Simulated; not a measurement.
# Simulated STM of Zr2CCl2 MXene, 3 layers, AB, part 3 of 4

Wanted: filled- and empty-state images of Zr2CCl2 MXene, 3 layers, AB.

Plane-wave DFT, PBE-D3(BJ), built-in PAW (the session's first sound run).

So far. Step 2 (Relaxing the slab): The lattice constant a goes from 3.289 to 3.407 Å.

### 3. Images and spectra (continued)

Level of this step: plane-wave DFT, PBE-D3(BJ), built-in PAW; Tersoff-Hamann images.

Band density in the ca plane at fractional y = 0.667, with atoms of Cl and Zr and C within 0.2 Å of it.

Ten steps, logarithmic in the rise over the least value, from '0' (0.00 Å⁻³) to '9' (0.10 Å⁻³), each cell a mean:
```
77754444321112455446898888997444543211122357
77654444321113455425899888996335553210112357
88764443321012344456888778887544443211233446
89975433210001223457777777777643221112456544
99987532100000001356767897676642100123577652
99998632000000001356666897666542000124675552
99998532100000001356667897666642000124676652
99986532100001112356777887777643111113567643
88865443210012233457887777887644332112344445
```
Columns run along c (16.0 Å, from fractional 0.30 to 0.68 of the cell), rows up along a (3.4 Å). Atoms in or near the plane, at fractional coordinates: Zr at (0.31, 0.33), C at (0.51, 0.33), Cl at (0.65, 0.33).

By hand: a state at energy E under a flat barrier decays with κ = 0.512 √(barrier in eV) Å⁻¹. For the window at +1.2 V the mean barrier is 4.22 − (+0.60) = 3.62 eV, so κ = 0.98 Å⁻¹ for states at the zone centre; the fit gives 1.04 Å⁻¹. It is larger, as for states with momentum along the surface, which decay faster.

Over the biases and setpoints the corrugation runs from 0.075 to 0.27 Å.

### 4. Another functional: hamiltonian.xc = "r2scan"

This step: plane-wave DFT, r2SCAN, built-in PAW; Tersoff-Hamann images, but for the change named below.

The geometry is kept and the functional is r2SCAN; other changes against the main runs: but for the change named below files, cutoff 420 → 500 and no dispersion term, which doesn't act on the electrons.

File input.yaml:

```yaml
crystal:
  lattice:
    - [3.4071252078, 0.0, 0.0]
    - [-1.7035626039, 2.9506569839, 0.0]
    - [0.0, 0.0, 41.3573283218]
  atoms:
    - { symbol: Cl, position: [0.3333333333, 0.6666666667, 0.2055258486] }
    - { symbol: Zr, position: [0.6666666667, 0.3333333333, 0.2487253306] }
    - { symbol: C, position: [0.0, 0.0, 0.2777397912] }
    - { symbol: Zr, position: [0.3333333333, 0.6666666667, 0.306777925] }
    - { symbol: Cl, position: [0.6666666667, 0.3333333333, 0.3498391428] }
    - { symbol: Cl, position: [0.6666666667, 0.3333333333, 0.4332542429] }
    - { symbol: Zr, position: [0.0, 0.0, 0.4763183324] }
    - { symbol: C, position: [0.3333333333, 0.6666666667, 0.5053308501] }
    - { symbol: Zr, position: [0.6666666667, 0.3333333333, 0.5343463935] }
    - { symbol: Cl, position: [0.0, 0.0, 0.577349924] }
    - { symbol: Cl, position: [0.3333333333, 0.6666666667, 0.6502219848] }
    - { symbol: Zr, position: [0.6666666667, 0.3333333333, 0.6932260264] }
    - { symbol: C, position: [0.0, 0.0, 0.7222622322] }
    - { symbol: Zr, position: [0.3333333333, 0.6666666667, 0.751272055] }
    - { symbol: Cl, position: [0.6666666667, 0.3333333333, 0.7944741514] }
kpoints:
  mp_grid: { grid: [24, 24, 1] }
hamiltonian:
  xc: r2scan
scf:
  occupations: { method: fermi_dirac, width: 0.05 }
  convergence: { dr2_threshold: 1.0e-09 }
  n_extra_bands: 24
efield:
  axis: 3
  dipole_correction: true
  ramp_position: 0.97
  ramp_width: 0.06
output:
  band_densities: [{ e_range: [-2.0, 0] }, { e_range: [0, 2.0] }]
  write_potential: true
  write_density: true
  volumetric_format: npy
```

Launch:

```
dft run input.yaml --threads 8 --pin off --max-ram 12288MiB --backend cpu --events-out ev --progress --plain --runs-dir out
```

Numbers of over 12 decimals in the logs are rounded to 6 here.

The program printed:

```text
[...]
Crystal: 15 atoms, lattice volume = 415.776 Å³
Basis set: ecut = 500 eV, 10591 PW (Γ), exchange–correlation on 100×100×1280 points (64 copies of the dense FFT grid, shifted against one another)
Bands: 87, of which v1, the nominal top of the filled ones, is band 63 counted from 1 (62 counted from 0)
Symmetry: 6 space group operations
[...]
k-points: 61 of 576 (time reversal used)
[...]
SCF iter   1: F=—  HF=-32452.030351 eV  |F-HF|=—  |Δ(HF+E_count)|=         —  Δρ=6.90e-3  dr2=3.94e-1  dr2_τ=5.03e-1  ethr=1.77e-3  p=-0.000 e·Å  D=-1.22e-5 V/Å  ΔV_dip=0.00 eV  dr2_dipole=1.31e-2  V_vac-E_F(+/−)=4.63/4.63 eV  ⟨swp⟩=7.4  Hψ=24857  notcnv=0  defer=357
[...]
SCF iter  15: F=-32452.301318 eV  HF=-32452.301318 eV  |F-HF|=1.67e-10  |Δ(HF+E_count)|=  2.18e-10  Δρ=4.98e-8  dr2=1.59e-10  dr2_τ=9.97e-13  ethr=1.00e-12  p=-0.000 e·Å  D=-5.13e-5 V/Å  ΔV_dip=0.00 eV  dr2_dipole=2.55e-12  V_vac-E_F(+/−)=4.20/4.20 eV  ⟨swp⟩=2.9  Hψ=11695  notcnv=0
SCF 1 converged in 15 iterations: F = -32452.301318 eV  dr2 = 1.59e-10
[...]
SCF converged after 15 iterations
an eigenvalue changed by more than its tolerance at an iteration that met the thresholds in force, so the SCF went on 2 times, its first undamped step at iteration 11: the last check found none over its tolerance
Free energy (F): -32452.301318 eV
[...]
Internal energy: -32452.271501 eV  (E = F + TS)
E sigma→0 (E₀):  -32452.286410 eV
Entropy (-TS):   -0.029817 eV (-1.988 meV/atom)
Fermi energy:    5.949303 eV
Dipole field:    D = -0.000050 V/Å  (p = -0.000114 e·Å, saw-weighted, corrected)
Work function:   Φ+ = 4.2037 eV   Φ− = 4.2016 eV
[...]
--- Band table (eV; the first three rows and the last of 61) ---
  k-point 0: bands = [... 59 lower, 2.9221, 5.9472, 5.9472, 5.9497, 5.9497, 5.9502, 5.9502, 6.4113, ... 20 higher]
  k-point 1: bands = [... 59 lower, 2.9032, 5.8928, 5.8952, 5.8960, 5.9866, 5.9890, 5.9896, 6.4237, ... 20 higher]
  k-point 2: bands = [... 59 lower, 2.8537, 5.7307, 5.7330, 5.7347, 6.1012, 6.1031, 6.1042, 6.4705, ... 20 higher]
  k-point 60: bands = [... 59 lower, 2.6224, 6.4985, 6.4990, 6.5016, 6.8525, 6.9039, 6.9045, 6.9125, ... 20 higher]
--- Band densities, each state counted as filled ---
  window                                       electrons  max residual (eV)  cut levels
  e_range: [-2, 0]                              5.375000             1.7e-6           0
  e_range: [0, 2]                               8.427083             4.4e-4           0
```

Wall time 3.8 min (8 threads of Arm Neoverse N1, shared host); peak memory 4.9 GiB.

Numbers from this step:

| Item | Value |
| --- | --- |
| energy at zero smearing | -32452.2864 eV |
| work function, upper face | 4.204 eV |
| dipole along the normal | -1.14e-4 e·Å |
| decay constant at -2 V | 1.333 Å⁻¹ |
| decay constant at +2 V | 0.9452 Å⁻¹ |

Tip height over the top atom over a1 and a2. Constant current at the density 2.937e-06 e/Å^3, sample bias -2 V.

Values in Å, 12 rows by 16 columns, each cell a mean:
```
3.49 3.49 3.48 3.48 3.47 3.47 3.47 3.46 3.46 3.47 3.47 3.48 3.48 3.49 3.49 3.49
3.49 3.48 3.47 3.45 3.43 3.42 3.41 3.41 3.42 3.43 3.45 3.46 3.48 3.49 3.50 3.50
3.49 3.47 3.45 3.42 3.39 3.38 3.37 3.38 3.39 3.42 3.45 3.47 3.49 3.51 3.51 3.51
3.49 3.46 3.43 3.39 3.37 3.35 3.35 3.38 3.41 3.44 3.47 3.50 3.52 3.53 3.53 3.52
3.49 3.46 3.42 3.38 3.36 3.36 3.37 3.41 3.44 3.48 3.51 3.54 3.55 3.55 3.54 3.52
3.49 3.46 3.42 3.39 3.38 3.39 3.42 3.46 3.49 3.53 3.55 3.57 3.58 3.57 3.55 3.53
3.49 3.46 3.43 3.42 3.42 3.44 3.47 3.51 3.54 3.57 3.58 3.59 3.59 3.58 3.56 3.53
3.49 3.47 3.45 3.45 3.46 3.48 3.51 3.55 3.57 3.59 3.60 3.60 3.59 3.58 3.55 3.53
3.49 3.48 3.47 3.48 3.49 3.52 3.54 3.57 3.58 3.60 3.60 3.60 3.58 3.57 3.54 3.52
3.49 3.49 3.49 3.50 3.51 3.53 3.55 3.57 3.58 3.58 3.58 3.58 3.56 3.55 3.52 3.51
3.49 3.49 3.50 3.50 3.52 3.53 3.54 3.55 3.55 3.55 3.55 3.54 3.53 3.52 3.51 3.50
3.49 3.49 3.49 3.50 3.50 3.51 3.51 3.51 3.51 3.51 3.51 3.51 3.50 3.50 3.50 3.49
```
Columns: a1 from 0 to 0.96; rows upwards: a2 from 0 to 0.96.

Tip height over the top atom over a1 and a2. Constant current at the density 3.978e-05 e/Å^3, sample bias +2 V.

Values in Å, 12 rows by 16 columns, each cell a mean:
```
3.483 3.483 3.486 3.488 3.491 3.494 3.496 3.497 3.497 3.495 3.493 3.490 3.488 3.485 3.483 3.483
3.486 3.486 3.486 3.486 3.486 3.486 3.486 3.486 3.487 3.486 3.486 3.486 3.487 3.486 3.486 3.486
3.492 3.489 3.486 3.483 3.481 3.480 3.479 3.480 3.481 3.484 3.487 3.490 3.492 3.493 3.494 3.493
3.497 3.493 3.487 3.482 3.478 3.477 3.477 3.480 3.484 3.489 3.495 3.499 3.503 3.504 3.504 3.502
3.502 3.495 3.487 3.481 3.478 3.477 3.480 3.486 3.492 3.500 3.507 3.512 3.515 3.516 3.513 3.509
3.504 3.495 3.487 3.482 3.480 3.482 3.487 3.496 3.504 3.513 3.520 3.525 3.526 3.525 3.520 3.513
3.503 3.494 3.487 3.483 3.484 3.489 3.497 3.507 3.516 3.525 3.531 3.534 3.533 3.529 3.522 3.513
3.499 3.492 3.487 3.486 3.489 3.497 3.506 3.517 3.525 3.533 3.537 3.537 3.534 3.528 3.519 3.510
3.494 3.488 3.486 3.488 3.494 3.503 3.512 3.522 3.529 3.535 3.536 3.535 3.530 3.522 3.512 3.503
3.488 3.485 3.486 3.490 3.497 3.506 3.514 3.523 3.528 3.531 3.530 3.526 3.520 3.512 3.502 3.495
3.484 3.483 3.486 3.491 3.497 3.505 3.512 3.518 3.521 3.521 3.519 3.514 3.507 3.500 3.493 3.488
3.482 3.483 3.486 3.490 3.495 3.501 3.505 3.508 3.509 3.508 3.505 3.501 3.496 3.490 3.486 3.483
```
Columns: a1 from 0 to 0.96; rows upwards: a2 from 0 to 0.96.

The work function comes to 4.20 eV, -0.02 eV from the first level.

### 5. Another functional: hamiltonian.xc = "rpbe"

This step: plane-wave DFT, RPBE, built-in PAW; Tersoff-Hamann images, but for the change named below.

The geometry is kept and the functional is RPBE; other changes against the main runs: but for the change named below files and no dispersion term, which doesn't act on the electrons.

Changes to input.yaml since step 4:

```diff
@@ -24,3 +24,3 @@
 hamiltonian:
-  xc: r2scan
+  xc: rpbe
 scf:
```

The program printed:

```text
[...]
Crystal: 15 atoms, lattice volume = 415.776 Å³
Basis set: ecut = 420 eV, 8155 PW (Γ)
Bands: 87, of which v1, the nominal top of the filled ones, is band 63 counted from 1 (62 counted from 0)
Symmetry: 6 space group operations
[...]
k-points: 61 of 576 (time reversal used)
[...]
SCF iter   1: F=—  HF=-32422.073248 eV  |F-HF|=—  |Δ(HF+E_count)|=         —  Δρ=3.06e-3  dr2=2.62e-1  ethr=1.77e-3  p=-0.000 e·Å  D=-1.26e-5 V/Å  ΔV_dip=0.00 eV  dr2_dipole=1.48e-2  V_vac-E_F(+/−)=4.70/4.70 eV  ⟨swp⟩=6.2  Hψ=22024  notcnv=0  defer=342
[...]
SCF iter  10: F=-32422.056953 eV  HF=-32422.056953 eV  |F-HF|=3.64e-10  |Δ(HF+E_count)|=  2.66e-10  Δρ=2.94e-7  dr2=3.04e-10  ethr=1.00e-12  p=-0.000 e·Å  D=-4.49e-5 V/Å  ΔV_dip=0.00 eV  dr2_dipole=9.65e-12  V_vac-E_F(+/−)=4.12/4.12 eV  ⟨swp⟩=13.6  Hψ=24425  notcnv=0
SCF 1 converged in 10 iterations: F = -32422.056953 eV  dr2 = 3.04e-10
[...]
SCF converged after 10 iterations
Free energy (F): -32422.056953 eV
[...]
Internal energy: -32422.025140 eV  (E = F + TS)
E sigma→0 (E₀):  -32422.041047 eV
Entropy (-TS):   -0.031813 eV (-2.121 meV/atom)
Fermi energy:    5.982399 eV
Dipole field:    D = -0.000048 V/Å  (p = -0.000110 e·Å, saw-weighted, corrected)
Work function:   Φ+ = 4.1219 eV   Φ− = 4.1199 eV
[...]
--- Band table (eV; the first three rows and the last of 61) ---
  k-point 0: bands = [... 59 lower, 3.2569, 5.9788, 5.9788, 5.9814, 5.9814, 5.9820, 5.9820, 6.4012, ... 20 higher]
  k-point 1: bands = [... 59 lower, 3.2372, 5.9280, 5.9304, 5.9312, 6.0171, 6.0196, 6.0204, 6.4144, ... 20 higher]
  k-point 2: bands = [... 59 lower, 3.1856, 5.7756, 5.7778, 5.7792, 6.1285, 6.1306, 6.1318, 6.4631, ... 20 higher]
  k-point 60: bands = [... 59 lower, 2.9463, 6.5045, 6.5055, 6.5075, 6.8770, 6.9295, 6.9302, 6.9382, ... 20 higher]
--- Band densities, each state counted as filled ---
  window                                       electrons  max residual (eV)  cut levels
  e_range: [-2, 0]                              5.604167             5.2e-6           0
  e_range: [0, 2]                               9.343750             4.9e-4           0
```

Wall time 85 s (8 threads); peak memory 3.4 GiB; 11 min of CPU time.

Numbers from this step:

```yaml
energy_at_zero_smearing: -32422.0410 eV
work_function_upper_face: 4.122 eV
dipole_along_the_normal: -1.10e-4 e·Å
decay_constant_at_minus_2_v: 1.300 Å⁻¹
decay_constant_at_plus_2_v: 0.8850 Å⁻¹
```

Tip height over the top atom over a1 and a2. Constant current at the density 4.455e-06 e/Å^3, sample bias -2 V.

Values in Å, 12 rows by 16 columns, each cell a mean:
```
3.49 3.49 3.48 3.48 3.47 3.47 3.46 3.46 3.46 3.47 3.47 3.47 3.48 3.49 3.49 3.49
3.49 3.48 3.46 3.45 3.43 3.42 3.41 3.41 3.42 3.43 3.45 3.46 3.48 3.49 3.50 3.50
3.49 3.47 3.44 3.42 3.39 3.37 3.37 3.37 3.39 3.42 3.45 3.47 3.49 3.50 3.51 3.51
3.49 3.47 3.43 3.39 3.36 3.35 3.35 3.37 3.41 3.44 3.48 3.50 3.52 3.53 3.53 3.52
3.49 3.46 3.42 3.38 3.36 3.35 3.37 3.40 3.45 3.48 3.52 3.54 3.55 3.55 3.54 3.53
3.49 3.46 3.42 3.39 3.38 3.39 3.42 3.45 3.50 3.53 3.56 3.57 3.58 3.57 3.56 3.53
3.49 3.46 3.43 3.42 3.42 3.44 3.47 3.51 3.54 3.57 3.59 3.60 3.59 3.58 3.56 3.53
3.49 3.47 3.45 3.45 3.46 3.48 3.52 3.54 3.57 3.59 3.60 3.60 3.60 3.58 3.55 3.53
3.49 3.48 3.47 3.47 3.49 3.52 3.54 3.57 3.59 3.60 3.60 3.60 3.59 3.57 3.54 3.52
3.49 3.48 3.49 3.50 3.51 3.53 3.55 3.57 3.58 3.58 3.58 3.58 3.56 3.55 3.52 3.51
3.49 3.49 3.49 3.50 3.52 3.53 3.54 3.55 3.55 3.56 3.55 3.54 3.53 3.52 3.51 3.50
3.49 3.49 3.49 3.50 3.50 3.51 3.51 3.51 3.51 3.51 3.51 3.51 3.50 3.50 3.49 3.49
```
Columns: a1 from 0 to 0.958; rows upwards: a2 from 0 to 0.958.

Tip height over the top atom over a1 and a2. Constant current at the density 1.048e-04 e/Å^3, sample bias +2 V.

Ten even steps from '_' (3.470 Å) to '@' (3.545 Å):
```
__........::::--------------------::::........__
..........::::::::::::--::::::::::::............
..................::::::::......................
................................................
::::::........____________........::::::::::::::
::::::......______________......::::::----------
----::....________________....::------========--
----::....______________....::----====++++++====
==--::::..____________..::::--==++++********++++
==--::::..__________..::::--==++******##******++
==----::..________..::----==++**############**++
++--::::..______..::::--++****##%%%%%%%%%%##****
==--::............::--==****##%%%%@@@@%%%%##****
==--::..........::--==++**##%%@@@@@@@@@@%%##**++
==--::........::--==++**##%%@@@@@@@@@@@@%%##**++
----::......::----++**##%%%%@@@@@@@@@@%%%%##**++
--::::....::::--==++**##%%@@@@@@@@@@@@%%##**++==
::::......::::--==****##%%@@@@@@@@@@%%##****==--
::........::--==++**####%%%%@@@@%%%%####**++==--
..........::--==++****##%%%%%%%%%%##****++==--::
..........::--==++****############****++==--::..
..........::--====++**************++====--::....
____......::----==++++++****++++++==----::......
____......::::----======++======----::::......__
```
Columns: a1 from 0 to 0.958; rows upwards: a2 from 0 to 0.958.

The work function comes to 4.12 eV, -0.10 eV from the first level.

(Part 3 of 4 ends here.)

[Logs are printed without paths, hosts, clocks, repeated set-up lines and the standing remarks that a program may print on its own settings, such as how far it seeks lower states.]

[Hosts, paths, dates, database ids (printed as entryN), source tags and the programs' standing remarks are cut or masked in the printed files.]
